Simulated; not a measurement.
# Simulated STM of V monolayer on Hf(0001), started ferromagnetic, part 4 of 4

Wanted: filled- and empty-state images of V monolayer on Hf(0001), started ferromagnetic.

Plane-wave DFT, PBE, built-in PAW (the session's first sound run).

So far, absolute magnetization (μB): step 3 (images and spectra) 5.74.

In doubt: warnings of the run leave room for a lower electronic state (steps 2, 3, 4), so energies may not be the lowest and differences between runs may mislead.

### Step 5. Varying the input (continued)

Level of this step: plane-wave DFT, PBE, built-in PAW; Tersoff-Hamann images.

Tip height over the top atom over a1 and a2. Constant current at the density 1.772e-04 e/Å^3, sample bias -0.4 V, tip polarisation 0.4 along the up spin.

Ten even steps from '_' (2.955 Å) to '@' (3.053 Å):
```
....::==++******++--::....::--++******++==::..
....::==**######**==--....::==++**####**++--::
::..::==**##%%####++--::..::==++##%%%%##**==::
::::::==**##%%%%%%**==--::::==**##%%%%%%##++--
--::::==**%%@@@@%%##++--::::--++##%%@@%%##**==
--::::==**%%@@@@@@%%**==::::--++##@@@@@@%%**==
==::::--++##@@@@@@%%**==--::--++##%%@@@@@@##++
==--::--++##@@@@@@@@##++--::--==**%%@@@@@@##++
++--::::==**%%@@@@@@##++--::::==**%%@@@@@@%%**
++--::::--**##@@@@@@##++--::::--++##@@@@@@%%**
++--....--++##%%@@@@##**--::..::==**%%@@@@%%**
++--....::==**##%%%%##**--::....--++##%%%%%%**
++--..__..--++##%%%%##++--..__..::==**##%%##**
++--..____::==**######++--..____..--++######**
++--..____..--++******++--..____..::==******++
==--..______::==++**++++--::______::--++++**++
==--..______..--==++++==--::______..::==++++==
----::..____..::--======--::..____..::--======
----::........::----------::........::::------
::::::::....::::::::::::::::::......::::::::::
::::::::::::::::::::::::::::::::::::::::::::::
..::::------------::....::::------------::....
....::--========--::......::--========--::....
....::==++++++++==--......::--==++++++==--::..
```
Columns: a1 from 0 to 0.978; rows upwards: a2 from 0 to 0.958.

Tip height over the top atom over a1 and a2. Constant current at the density 3.669e-04 e/Å^3, sample bias +0.4 V.

Ten even steps from '0' (2.95 Å) to '9' (3.06 Å):
```
99864323578998743234689
99864323468998753224679
99875322457898754223578
88875322356888754323467
77765322345777754323456
67665322235667654322345
56654322234556544322344
44544322223445443322234
33443322223334433222223
23333222222233332222222
22222222222222222222222
21111222332211111223322
21101123333211001223332
21000123444321001233443
32000023454321000134444
42100023555431000134555
53200023566542000135666
64210024577653100135676
75310024678764200135787
86421124678875310135788
97531124689986421135789
98642123689987531135799
99753223579998532235799
99864223579998642234789
```
Columns: a1 from 0 to 0.978; rows upwards: a2 from 0 to 0.958.

Tip height over the top atom over a1 and a2. Constant current at the density 3.789e-04 e/Å^3, sample bias +0.4 V, tip polarisation 0.4 along the up spin.

Ten even steps from '0' (2.94 Å) to '9' (3.07 Å):
```
99864223578998743224689
99864322468998753224579
99875322357898753223578
88865322356888753223467
77765322245777754222356
67665322234667653222345
56654322224556543222234
45544322223445543222233
33443322222334433222223
22332222222223322222222
22222222222222222222222
21111122222211111222222
21101122333211001223332
21000123343221000123433
32000023444321000134444
42100023555431000134555
53200023566542000135665
64210024577653100135676
75310024678764200135787
86421124678875310135788
97531123689986421135789
98642123689987521135799
99753223579997532235799
99863223579998642234789
```
Columns: a1 from 0 to 0.978; rows upwards: a2 from 0 to 0.958.

Site moment by atom:

```csv
atom,site moment (μB)
Hf1,0.07
Hf2,0.07
Hf3,-0.03
Hf4,-0.03
Hf5,0.03
Hf6,0.03
Hf7,-0.06
Hf8,-0.06
V9,1.95
V10,1.95
```

```csv
quantity,this run,earlier run,difference
"work function, upper face (eV)",3.522,3.507,0.015
"work function, lower face (eV)",4.405,4.373,0.032
dipole along the normal (e·Å),0.08651,0.08489,0.0016
total moment (μB),4.863,4.246,0.62
decay constant at -0.4 V (Å⁻¹),0.9887,0.9841,0.0046
"corrugation at -0.4 V, setpoint from 3 Å (Å)",0.1083,0.1049,0.0034
"corrugation at -0.4 V, setpoint from 3 Å, polarised tip (Å)",0.09890,0.09698,0.0019
decay constant at +0.4 V (Å⁻¹),0.8939,0.9212,-0.027
"corrugation at +0.4 V, setpoint from 3 Å (Å)",0.1019,0.09420,0.0077
```

What moves beyond 0.01 in its unit (for the dipole 0.5 % and 5e-5 e·Å, for corrugations under 0.1 Å a tenth of their size): total moment (+0.618 μB), dipole along the normal (+0.00161 e·Å), work function, lower face (+0.0318 eV), decay constant at +0.4 V (-0.0273 Å⁻¹) and work function, upper face (+0.0154 eV).

### Step 6. Results

* work function: 3.51 eV
* filled states, sample bias -0.05 V, setpoint the mean density at 3 Å: corrugation 0.15 Å, highest over V
* filled states, sample bias -0.05 V, setpoint the mean density at 5 Å: corrugation 0.0100 Å, too flat to name a site
* filled states, sample bias -0.4 V, setpoint the mean density at 3 Å: corrugation 0.10 Å, highest over Hf
* filled states, sample bias -0.4 V, setpoint the mean density at 5 Å: corrugation 0.010 Å, highest over Hf
* filled states, sample bias -1.2 V, setpoint the mean density at 3 Å: corrugation 0.11 Å, highest over Hf
* filled states, sample bias -1.2 V, setpoint the mean density at 5 Å: corrugation 0.019 Å, highest over Hf
* empty states, sample bias +0.05 V, setpoint the mean density at 3 Å: corrugation 0.14 Å, highest over V
* empty states, sample bias +0.05 V, setpoint the mean density at 5 Å: corrugation 0.010 Å, highest over V
* empty states, sample bias +0.4 V, setpoint the mean density at 3 Å: corrugation 0.094 Å, highest over V
* empty states, sample bias +0.4 V, setpoint the mean density at 5 Å: corrugation 0.0079 Å, too flat to name a site
* empty states, sample bias +1.2 V, setpoint the mean density at 3 Å: corrugation 0.031 Å, highest over V
* empty states, sample bias +1.2 V, setpoint the mean density at 5 Å: corrugation 0.0028 Å, too flat to name a site

The bright spots lie over V or, by bias and height, over Hf in the filled states and over V in the empty states, with corrugations from 0.0028 to 0.15 Å. Between 3 and 5 Å the density falls as exp(−2κz) with κ from 0.85 to 1.05 Å⁻¹, so the current drops by a factor of 5.5 to 8.1 per ångström. A spin-polarised tip changes the corrugation; over all biases run the largest change is from 0.031 to 0.065 Å. Windows of 0.1 eV or less hold few states of the mesh, so their images are sensitive to sampling. The Tersoff-Hamann model takes an s-wave tip and leaves out forces between tip and sample. The in-plane cell was held at the value typed in, not relaxed. The program found another magnetic order that lies lower in at least one run, so the order shown is not the ground state. Spin-orbit coupling is left out, which matters for the bands of elements this heavy. The program flags that a lower electronic or magnetic state may exist in some of these runs, so differences between them are in doubt.

Wall times in the study that this comes from, which may hold more runs than are used here (PBE, spin-polarised, Hf4V, 10 atoms, cutoff 420 eV), all on 4 threads of Intel Xeon 6975P-C (Granite Rapids), shared host:

| run | k-mesh | wall time |
| --- | --- | --- |
| relaxation of atoms | 5×10×1 | 3.8 min |
| SCF and DOS | 12×24×1 | 14 min |
| SCF (altered settings) | 3×6×1 | 38 s |
| SCF (altered settings) | 12×24×1 | 11 min |

[Logs are printed without paths, hosts, clocks, repeated set-up lines and the standing remarks that a program may print on its own settings, such as how far it seeks lower states.]

[Hosts, paths, dates, database ids (printed as entryN), source tags and the programs' standing remarks are cut or masked in the printed files.]
